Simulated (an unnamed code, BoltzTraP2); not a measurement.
**Carriers in Al2BiP (invented, CuAu-ordered zincblende type)**

How do electrons and holes move in Al2BiP (invented, CuAu-ordered zincblende type)? Find the band edges, their curvature and the transport coefficients against doping.

Main program and level: unnamed code; DFT PBE, scalar-relativistic, plane waves, PAW.

## 1. Starting point

Symmetry: P-4m2, No. 115, tetragonal system. The conventional cell has a = 4.107 Å, b = 4.107 Å, c = 5.808 Å, α = 90.00°, β = 90.00°, γ = 90.00°. P has 4 Al at 2.52 Å nearest. Nearest to Bi lie 4 Al at 2.52 Å. Nearest to Al lie 2 P at 2.52 Å and 2 Bi at 2.52 Å. Farther neighbours are not listed.

## 2. A first look on a coarse mesh

A coarse mesh with broad smearing shows cheaply whether there is a gap and how far the cell is from rest. The later settings follow from it.

input.yaml reads:

```yaml
crystal:
  lattice:
    - [4.10698, 0.0, 0.0]
    - [0.0, 4.10698, 0.0]
    - [0.0, 0.0, 5.80814]
  atoms:
    - { symbol: P, position: [0.0, 0.0, 0.0] }
    - { symbol: Bi, position: [0.5, 0.5, 0.5] }
    - { symbol: Al, position: [0.0, 0.5, 0.25] }
    - { symbol: Al, position: [0.5, 0.0, 0.75] }
kpoints:
  mp_grid: { grid: [4, 4, 4] }
hamiltonian:
  xc: pbe
scf:
  occupations: { method: gaussian, width: 0.1 }
output:
  forces: true
  stress: true
  eigenvalues: true
```

Run with:

```
$ dft run input.yaml --threads 2 --pin off --max-ram 5120MiB --backend cpu --events-out ev --progress --plain --runs-dir out
```

Numbers of over 12 decimals in the logs are rounded to 6 here.

Log:

```text
Engine: dft, aarch64-unknown-linux-gnu
Pseudopotentials: kind: paw
Pseudopotential: P, paw, valence charge 5, recommended cutoff 420 eV (normal), P.paw
Pseudopotential: Bi, paw, valence charge 15, recommended cutoff 420 eV (normal), Bi.paw
Pseudopotential: Al, paw, valence charge 3, recommended cutoff 420 eV (normal), Al.paw
Functional definition: PBE
  parameter kappa = 0.804
  parameter beta = 0.066725
  exchange = pbe_x(kappa = kappa, mu = beta*pi^2/3)
  correlation = pbe_c(beta = beta)
Crystal: 4 atoms, lattice volume = 97.968 Å³
Basis set: ecut = 420 eV, 1923 PW (Γ), exchange–correlation on 60×60×80 points (8 copies of the dense FFT grid, shifted against one another)
Bands: 17, of which v1, the nominal top of the filled ones, is band 13 counted from 1 (12 counted from 0)
Symmetry: 8 space group operations
Space group: P-4m2 (ITA 115), of the structure as read, at distance tolerance 4.6e-5 Å
k-points: 18 of 64 (time reversal used)
Non-local potential: P, projectors of the file, l = 0: 2, l = 1: 2, l = 2: 2
Non-local potential: Bi, projectors of the file, l = 0: 2, l = 1: 2, l = 2: 2, l = 3: 2
Non-local potential: Al, projectors of the file, l = 0: 2, l = 1: 2, l = 2: 1
PAW form: soft (Blöchl's): semilocal exchange-correlation on the pseudo side does not see the compensation charge
PAW one-centre angular grid: P, 110 points (default); XC on 64 Gauss nodes
PAW one-centre angular grid: Bi, 590 points (default); XC on 64 Gauss nodes
PAW one-centre angular grid: Al, 110 points (default); XC on 64 Gauss nodes
Initial density: superposition of atomic densities (neutral atoms: chi_scale 0, normalization atom), corrected by the library's trained network
Initial wavefunctions: pseudopotential atomic-orbital guess
Functional: x = pbe(κ = 0.804, μ = 0.219515), c = pbe(β = 0.066725)
SCF iter   1: F=—  HF=-14227.108228 eV  |F-HF|=—  |Δ(HF+E_count)|=         —  Δρ=1.39e-3  dr2=3.04e-3  ethr=1.77e-3  ⟨swp⟩=7.4  Hψ=1926  notcnv=0
preconditioner: auto → Resta (q_TF=auto, 2.187 Å⁻¹)  ε∞=4.4  [insulator: Δε(μ)=0.993 eV  Ē_g=8.116 eV  σ=0.100 eV  W_gap=1.00  n_scr=20 (ndim 8)  ℏωp=15.0 eV  f_vac=0.000  D(μ)=0.00/eV (n_scr^D=0)  ε∞_Penn≈4.4]
SCF iter   2: F=—  HF=-14227.108337 eV  |F-HF|=—  |Δ(HF+E_count)|=   1.10e-4  Δρ=7.50e-4  dr2=6.19e-4  ethr=1.17e-5  ⟨swp⟩=2.6  Hψ=743  notcnv=0
SCF iter   3: F=—  HF=-14227.108427 eV  |F-HF|=—  |Δ(HF+E_count)|=   8.98e-5  Δρ=2.31e-4  dr2=6.51e-5  ethr=2.38e-6  ⟨swp⟩=2.6  Hψ=428  notcnv=0
SCF iter   4: F=—  HF=-14227.108508 eV  |F-HF|=—  |Δ(HF+E_count)|=   8.02e-5  Δρ=4.43e-5  dr2=2.57e-6  ethr=2.50e-7  ⟨swp⟩=2.6  Hψ=482  notcnv=0
SCF iter   5: F=—  HF=-14227.108510 eV  |F-HF|=—  |Δ(HF+E_count)|=   2.57e-6  Δρ=1.45e-5  dr2=2.85e-7  ethr=9.89e-9  ⟨swp⟩=2.1  Hψ=460  notcnv=0
SCF iter   6: F=-14227.108510 eV  HF=-14227.108510 eV  |F-HF|=1.20e-8  |Δ(HF+E_count)|=   3.87e-7  Δρ=3.03e-6  dr2=1.14e-8  ethr=3.85e-10  ⟨swp⟩=8.3  Hψ=1736  notcnv=0
SCF 1 converged in 6 iterations: F = -14227.108510 eV  dr2 = 1.14e-8
  greatest PAW one-centre occupation: 0.985 electrons in one spin orbital (limit 2), on the Bi atom at site 1 (counted from 0), in its partial waves of l = 2
SCF converged after 6 iterations
Free energy (F): -14227.108510 eV
Harris-Foulkes:  -14227.108510 eV  (|F-HF|=1.20e-8)
Internal energy: -14227.108510 eV  (E = F + TS)
E sigma→0 (E₀):  -14227.108510 eV
Fermi energy:    7.176405 eV
--- Per-component energies (eV) ---
  E_band       = -124.632898
  E_kinetic    = 422.452025
  E_local      = -2011.658570  (includes V_loc(G=0)·N_el)
  E_nonlocal   = 611.796324
  E_hartree    = 708.317636
  E_xc         = -291.827500
  E_vxc        = -262.728941  (∫ρ·V_xc dr)
  E_paw        = -12168.157407  (= ΣΔE_a)
  E_vpaw       = -301.130999  (= ΣTr[D̂ρ^β])
  E_aug_tail   = -0.000443  (compensation charges beyond the density's cutoff)
  E_ewald      = -1498.030575
  E_smearing   = -0.000000  (= −TS)
  E_closure    = 0.000000  (closes the sum)
  Σ components = -14227.108510   (vs F -14227.108510, Δ=0.00e0)
--- Forces (eV/Å), atoms counted from 1 ---
  atom   1  P     -0.00000000     0.00000000     0.00000000
  atom   2  Bi    -0.00000000     0.00000000     0.00000000
  atom   3  Al     0.00000000     0.00000000    -2.90510525
  atom   4  Al     0.00000000     0.00000000     2.90510525
  max |Σ_I F_I| component: 4.44e-16 eV/Å
--- Stress (GPa, compression-positive) ---
        7.482749       0.000000      -0.000000
        0.000000       7.482749       0.000000
       -0.000000       0.000000       5.964750
  P = ⅓ Tr σ = 6.9767 GPa (69.767 kbar)
--- Band table (eV; the first three rows and the last of 18) ---
  k-point 0: bands = [... 9 lower, 4.3558, 6.6044, 6.6743, 6.6743, 7.8294, 8.4226, 8.5939, 10.3840]
  k-point 1: bands = [... 9 lower, 4.5746, 5.1662, 6.1323, 6.1323, 8.1067, 8.9555, 9.7417, 9.9263]
  k-point 2: bands = [... 9 lower, 5.0703, 5.0703, 5.3843, 5.3843, 8.7610, 8.8097, 9.9092, 10.2563]
  k-point 17: bands = [... 9 lower, 3.3897, 3.3897, 3.7395, 3.7408, 10.2369, 11.1885, 11.3201, 11.6193]
```

The job ended after 1.9 s (2 threads of Arm Neoverse V2, shared host; peak memory 0.31 GiB; 3.2 s of CPU time).

Reading the cycles: dr2 is the Hartree energy of the density residual (eV), the measure of convergence; HF is the Harris–Foulkes estimate of the energy, which meets the free energy F at convergence.

A gap read on the k-mesh alone can miss the band edges.

Numbers from this step:

```yaml
free_energy: -14227.1085 eV
pressure: 6.977 GPa
energy_per_atom: -3556.7771 eV
volume_per_atom: 24.49 Å³
vbm_k: 0, 0, 0
cbm_k: -0.5, -0.5, 0
gap_on_the_ground_state_mesh: 0.9973 eV
direct_gap_on_the_ground_state_mesh: 1.155 eV
```

Force by atom:

```csv
atom,x (eV/Å),y (eV/Å),z (eV/Å),size
P1,0.00,0.00,0.00,0.00
Bi2,0.00,0.00,0.00,0.00
Al3,0.00,0.00,-2.91,2.91
Al4,0.00,0.00,2.91,2.91
```

The cell starts compressed (7.0 GPa), and the mesh shows a gap of 1.00 eV.

## 3. Rough relaxation

The start is far from rest, so a rough relaxation on the coarse mesh comes first.

Changes to input.yaml since step 2:

```diff
@@ -11,3 +11,3 @@
 kpoints:
-  mp_grid: { grid: [4, 4, 4] }
+  mp_grid: { grid: [6, 6, 4] }
 hamiltonian:
@@ -20 +20,6 @@
   eigenvalues: true
+relax:
+  adjacent_minimum: "off"
+  f_tol: 0.05
+  max_steps: 80
+  cell: { stress_tol: 0.5 }
```

Log:

```text
[...]
Crystal: 4 atoms, lattice volume = 97.968 Å³
Basis set: ecut = 420 eV, 1923 PW (Γ), exchange–correlation on 60×60×80 points (8 copies of the dense FFT grid, shifted against one another)
Bands: 17, of which v1, the nominal top of the filled ones, is band 13 counted from 1 (12 counted from 0)
Symmetry: 8 space group operations
[...]
k-points: 30 of 144 (time reversal used)
[...]
SCF iter   1: F=—  HF=-14227.195059 eV  |F-HF|=—  |Δ(HF+E_count)|=         —  Δρ=1.52e-3  dr2=4.23e-3  ethr=1.77e-3  ⟨swp⟩=7.4  Hψ=3241  notcnv=0
[...]
SCF iter   6: F=-14227.194840 eV  HF=-14227.194840 eV  |F-HF|=1.51e-8  |Δ(HF+E_count)|=   7.18e-7  Δρ=3.40e-6  dr2=1.27e-8  ethr=3.85e-10  ⟨swp⟩=8.9  Hψ=3042  notcnv=0
SCF 1 converged in 6 iterations: F = -14227.194840 eV  dr2 = 1.27e-8
[...]
relax step   1: F+E_penalty+E_count = -14227.19483966 eV  Δ(F+E_penalty+E_count) = +0.000e0 eV  max|allowed force component| = 2.914e0 eV/Å  Δτ_max = 0.0000 Å  P = +6.888 GPa  Ω = 97.968 Å³  (6 SCF iters, dr2 threshold 1.00e-7 eV, accepted)
Crystal: 4 atoms, lattice volume = 103.138 Å³
Basis set: ecut = 420 eV, 1963 PW (Γ), exchange–correlation on 60×60×80 points (8 copies of the dense FFT grid, shifted against one another)
[...]
iter 1 solved again at ethr=2.43e-4 eV; its pass at ethr=3.10e-3 eV (dr2=6.31e-2 eV) is discarded
[...]
SCF iter   6: F=-14227.889937 eV  HF=-14227.889937 eV  |F-HF|=2.56e-7  |Δ(HF+E_count)|=   4.67e-6  Δρ=1.50e-5  dr2=3.69e-7  ethr=1.54e-9  ⟨swp⟩=9.2  Hψ=2964  notcnv=0
SCF 2 converged in 6 iterations: F = -14227.889937 eV  dr2 = 3.69e-7
[...]
relax step   2: F+E_penalty+E_count = -14227.88993737 eV  Δ(F+E_penalty+E_count) = -6.951e-1 eV  max|allowed force component| = 1.349e-1 eV/Å  Δτ_max = 0.1950 Å  P = +1.245 GPa  Ω = 103.138 Å³  energy of the carried Pulay correction = -1.006e-3 eV  (6 SCF iters, dr2 threshold 4.00e-7 eV, accepted)
Crystal: 4 atoms, lattice volume = 104.574 Å³
Basis set: ecut = 420 eV, 2003 PW (Γ), exchange–correlation on 60×60×80 points (8 copies of the dense FFT grid, shifted against one another)
[...]
SCF iter   5: F=-14227.899478 eV  HF=-14227.899478 eV  |F-HF|=8.66e-8  |Δ(HF+E_count)|=   1.98e-6  Δρ=6.30e-6  dr2=5.15e-8  ethr=1.54e-9  ⟨swp⟩=7.8  Hψ=2731  notcnv=0
SCF 3 converged in 5 iterations: F = -14227.899478 eV  dr2 = 5.15e-8
relax step   3: F+E_penalty+E_count = -14227.89947760 eV  Δ(F+E_penalty+E_count) = -9.540e-3 eV  max|allowed force component| = 7.568e-3 eV/Å  Δτ_max = 0.0092 Å  P = +0.381 GPa  Ω = 104.574 Å³  energy of the carried Pulay correction = -1.276e-3 eV  (5 SCF iters, dr2 threshold 4.00e-7 eV, accepted)
[...]
SCF iter   4: F=-14227.901128 eV  HF=-14227.901128 eV  |F-HF|=2.14e-9  |Δ(HF+E_count)|=   4.95e-7  Δρ=1.04e-6  dr2=2.30e-9  ethr=1.54e-11  ⟨swp⟩=7.7  Hψ=2683  notcnv=0
SCF 4 converged in 4 iterations: F = -14227.901128 eV  dr2 = 2.30e-9
relax step   4: F+E_penalty+E_count = -14227.90112829 eV  Δ(F+E_penalty+E_count) = -1.651e-3 eV  max|allowed force component| = 7.546e-3 eV/Å  Δτ_max = 0.0000 Å  P = +0.400 GPa  Ω = 104.574 Å³  stress off target by 4.33e-1 GPa  SCF on the basis re-selected at this cell (its energy is not comparable with the rows above)  (4 SCF iters)
basis re-selected at this cell: Δ(F+E_penalty+E_count) = -1.651e-3 eV, ΔP = +0.019 GPa vs the last step (what re-selecting the basis moved, of the pressure what is left beyond the Pulay correction that the steps carried, after the strain that the cell walked since its last selection, with what the two solves' SCF thresholds leave and, on support functions, any second-order correction that the steps lacked; it is no m [...]
SCF converged after 4 iterations
Free energy (F): -14227.901128 eV
[...]
Internal energy: -14227.899589 eV  (E = F + TS)
E sigma→0 (E₀):  -14227.900359 eV
Entropy (-TS):   -0.001539 eV (-0.385 meV/atom)
Fermi energy:    6.422966 eV
[...]
--- Forces (eV/Å), atoms counted from 1 ---
  atom   1  P      0.00000000     0.00000000     0.00000000
  atom   2  Bi     0.00000000    -0.00000000     0.00000000
  atom   3  Al    -0.00000000     0.00000000    -0.00754571
  atom   4  Al    -0.00000000     0.00000000     0.00754571
  max |Σ_I F_I| component: 6.94e-17 eV/Å
--- Stress (GPa, compression-positive) ---
        0.383928      -0.000000       0.000000
       -0.000000       0.383928       0.000000
        0.000000       0.000000       0.433097
  P = ⅓ Tr σ = 0.4003 GPa (4.003 kbar)
--- Band table (eV; the first three rows and the last of 30) ---
  k-point 0: bands = [... 9 lower, 3.3796, 5.8327, 6.3471, 6.3471, 6.4584, 7.4902, 7.8372, 9.6103]
  k-point 1: bands = [... 9 lower, 3.4902, 4.3086, 5.9309, 5.9309, 7.1592, 7.7239, 8.8626, 9.5581]
  k-point 2: bands = [... 9 lower, 3.6259, 3.6259, 5.5580, 5.5580, 7.5093, 7.8198, 9.6130, 9.6351]
  k-point 29: bands = [... 9 lower, 2.9758, 2.9758, 3.1271, 3.2306, 9.8582, 10.1869, 10.6308, 10.6308]
--- Relaxed structure (3 steps of the walk, 3 accepted, 1 SCFs on fresh bases) ---
  F+E_penalty+E_count = -14227.90112829 eV   max|allowed force component| = 7.546e-3 eV/Å   (the final SCF, on the basis selected at the relaxed cell)
  cell:  # Å, volume = 104.5741 Å³
    - [4.187272, 0, 0]
    - [0, 4.187272, 0.0]
    - [0, 0.0, 5.964333]
  atoms:
    - { symbol: P, position: [0, 0, -1.1946843402375336e-18] }
    - { symbol: Bi, position: [0.500000, 0.500000, 0.500000] }
    - { symbol: Al, position: [0, 0.500000, 0.214847] }
    - { symbol: Al, position: [0.500000, 0, 0.785153] }
```

It took 11 s on 2 threads; peak memory 0.35 GiB; 21 s of CPU time.

Relaxation path:

```csv
step,energy less that of the first step (eV),largest force component (eV/Å),pressure (GPa),volume (Å³)
1,0.0000,2.9144,6.89,97.97
2,-0.6951,0.1349,1.24,103.14
3,-0.7046,0.0076,0.38,104.57
4*,-0.7063,0.0075,0.40,104.57
```

Relaxation steps marked * repeat the geometry before them on a plane-wave basis chosen anew for their cell, so energy and pressure can jump there.

Forces are held to the 8 operations that the run works with; a distortion that breaks them can't arise in this run.

```csv
"conventional cell, symmetrised",before,after,change
a (Å),4.107,4.187,+2.0 %
b (Å),4.107,4.187,+2.0 %
c (Å),5.808,5.964,+2.7 %
volume (Å³/atom),24.49,26.14,+6.7 %
```

The atoms that moved most (Å, as changes of fractional coordinates times the final cell):

```csv
atom,dx,dy,dz,length
Al3,0.000,0.000,-0.210,0.210
Al4,0.000,0.000,0.210,0.210
```

Final coordinates:

```cif
data_structure
_symmetry_space_group_name_H-M 'P 1'
_symmetry_Int_Tables_number 1
_cell_length_a 4.1873
_cell_length_b 4.1873
_cell_length_c 5.9643
_cell_angle_alpha 90.000
_cell_angle_beta 90.000
_cell_angle_gamma 90.000
_cell_volume 104.57
loop_
_atom_site_label
_atom_site_type_symbol
_atom_site_fract_x
_atom_site_fract_y
_atom_site_fract_z
_atom_site_occupancy
P1 P 0.00000 0.00000 0.00000 1
Bi2 Bi 0.50000 0.50000 0.50000 1
Al3 Al 0.00000 0.50000 0.21485 1
Al4 Al 0.50000 0.00000 0.78515 1
```

This step gave:

```
free energy                         : -14227.9011 eV
energy at zero smearing             : -14227.9004 eV
smearing term TS                    : 0.001539 eV
pressure                            : 0.4003 GPa
energy per atom                     : -3556.9751 eV
volume per atom                     : 26.14 Å³
CBM k                               : 0, 0, 0
gap on the ground-state mesh        : 0.1113 eV
direct gap on the ground-state mesh : 0.1113 eV
```

The relaxation ends with a largest force component of 0.0075 eV/Å and a pressure of 0.40 GPa.

## 4. Relaxation

Band edges move by tens of meV for each per cent of volume, so cell and ions are relaxed before anything is read from the bands.

input.yaml reads:

```yaml
crystal:
  lattice:
    - [4.1872721025, 0.0, 0.0]
    - [0.0, 4.1872721025, 0.0]
    - [0.0, 0.0, 5.964333082]
  atoms:
    - { symbol: P, position: [0.0, 0.0, 0.0] }
    - { symbol: Bi, position: [0.5, 0.5, 0.5] }
    - { symbol: Al, position: [0.0, 0.5, 0.2148471168] }
    - { symbol: Al, position: [0.5, 0.0, 0.7851528832] }
kpoints:
  mp_grid: { grid: [8, 8, 6] }
hamiltonian:
  xc: pbe
scf:
  occupations: { method: gaussian, width: 0.01 }
output:
  forces: true
  stress: true
  eigenvalues: true
relax:
  adjacent_minimum: "off"
  f_tol: 0.005
  max_steps: 80
  cell: { stress_tol: 0.05 }
```

Log:

```text
[...]
Crystal: 4 atoms, lattice volume = 104.574 Å³
Basis set: ecut = 420 eV, 2003 PW (Γ), exchange–correlation on 60×60×80 points (8 copies of the dense FFT grid, shifted against one another)
Bands: 17, of which v1, the nominal top of the filled ones, is band 13 counted from 1 (12 counted from 0)
Symmetry: 8 space group operations
[...]
k-points: 60 of 384 (time reversal used)
[...]
--- Relaxed structure (4 steps of the walk, 4 accepted, 1 SCFs on fresh bases) ---
[...]
cell:  # Å, volume = 105.3227 Å³
    - [4.193068, 0.0, 0]
    - [0.0, 4.193068, 0.0]
    - [0, 0.0, 5.990432]
  atoms:
    - { symbol: P, position: [0, 0.0, 0] }
    - { symbol: Bi, position: [0.5, 0.5, 0.5] }
    - { symbol: Al, position: [0, 0.5, 0.215148] }
    - { symbol: Al, position: [0.5, 0.0, 0.784852] }
[key lines of the parts left out:]
SCF converged after 5 iterations
Free energy (F): -14227.914269 eV
Fermi energy:    6.322898 eV
P = ⅓ Tr σ = 0.0019 GPa (0.019 kbar)
```

The job ended after 27 s (2 threads; peak memory 0.41 GiB; 53 s of CPU time).

Relaxation path:

```csv
step,energy less that of the first step (eV),largest force component (eV/Å),pressure (GPa),volume (Å³)
1,0.0000,0.0090,0.40,104.57
2,-0.0006,0.0550,-0.10,105.47
3,-0.0009,0.0179,-0.02,105.37
4,-0.0009,0.0001,0.00,105.32
5*,-0.0010,0.0001,0.00,105.32
```

Relaxation steps marked * repeat the geometry before them on a plane-wave basis chosen anew for their cell, so energy and pressure can jump there.

The run keeps the 8 symmetry operations that it works with, so distortions that break them were not tested.

```csv
"conventional cell, symmetrised",before,after,change
a (Å),4.187,4.193,+0.1 %
b (Å),4.187,4.193,+0.1 %
c (Å),5.964,5.990,+0.4 %
volume (Å³/atom),26.14,26.33,+0.7 %
```

Final coordinates:

```cif
data_structure
_symmetry_space_group_name_H-M 'P 1'
_symmetry_Int_Tables_number 1
_cell_length_a 4.1931
_cell_length_b 4.1931
_cell_length_c 5.9904
_cell_angle_alpha 90.000
_cell_angle_beta 90.000
_cell_angle_gamma 90.000
_cell_volume 105.32
loop_
_atom_site_label
_atom_site_type_symbol
_atom_site_fract_x
_atom_site_fract_y
_atom_site_fract_z
_atom_site_occupancy
P1 P 0.00000 0.00000 0.00000 1
Bi2 Bi 0.50000 0.50000 0.50000 1
Al3 Al 0.00000 0.50000 0.21515 1
Al4 Al 0.50000 0.00000 0.78485 1
```

Numbers from this step:

```
free energy                         : -14227.9143 eV
pressure                            : 0.001895 GPa
energy per atom                     : -3556.9786 eV
volume per atom                     : 26.33 Å³
gap on the ground-state mesh        : 0.09335 eV
direct gap on the ground-state mesh : 0.09335 eV
```

The relaxation ends with a largest force component of 8.6e-5 eV/Å and a pressure of 0.00 GPa.

## 5. Tight relaxation

The runs that follow take small differences, which need a base closer to rest than an ordinary relaxation gives.

input.yaml, the sections that differ from step 4:

```yaml
crystal:
  lattice:
    - [4.1930675053, 0.0, 0.0]
    - [0.0, 4.1930675053, 0.0]
    - [0.0, 0.0, 5.9904316919]
  atoms:
    - { symbol: P, position: [0.0, 0.0, 0.0] }
    - { symbol: Bi, position: [0.5, 0.5, 0.5] }
    - { symbol: Al, position: [0.0, 0.5, 0.2151478157] }
    - { symbol: Al, position: [0.5, 0.0, 0.7848521843] }
relax:
  adjacent_minimum: "off"
  f_tol: 0.001
  max_steps: 60
  cell: { stress_tol: 0.01 }
# kpoints, hamiltonian, scf, output: as in step 4
```

Log:

```text
[...]
Crystal: 4 atoms, lattice volume = 105.323 Å³
Basis set: ecut = 420 eV, 2033 PW (Γ), exchange–correlation on 60×60×90 points (8 copies of the dense FFT grid, shifted against one another)
Bands: 17, of which v1, the nominal top of the filled ones, is band 13 counted from 1 (12 counted from 0)
Symmetry: 8 space group operations
[...]
k-points: 60 of 384 (time reversal used)
[...]
--- Relaxed structure (1 steps of the walk, 1 accepted, 1 SCFs on fresh bases) ---
[...]
cell:  # Å, volume = 105.3227 Å³
    - [4.1930675053, 0.0, 0.0]
    - [0.0, 4.1930675053, 0.0]
    - [0.0, 0.0, 5.9904316919]
  atoms:
    - { symbol: P, position: [0.0, 0.0, 0.0] }
    - { symbol: Bi, position: [0.5, 0.5, 0.5] }
    - { symbol: Al, position: [0.0, 0.5, 0.2151478157] }
    - { symbol: Al, position: [0.5, 0.0, 0.7848521843] }
[key lines of the parts left out:]
SCF converged after 6 iterations
Free energy (F): -14227.914269 eV
Fermi energy:    6.322899 eV
P = ⅓ Tr σ = 0.0019 GPa (0.019 kbar)
```

Elapsed: 13 s, on 2 threads; peak memory 0.4 GiB.

Little changed from the start: no atom moved by 0.005 Å and no cell edge by 0.1 %.

(Part 1 of 3 ends here.)

[Launcher and loader lines and one remark on files are left out of these logs.]

[Logs are printed without paths, hosts, clocks, repeated set-up lines and the standing remarks that a program may print on its own settings, such as how far it seeks lower states.]

[Hosts, paths, dates, database ids (printed as entryN), source tags and the programs' standing remarks are cut or masked in the printed files.]
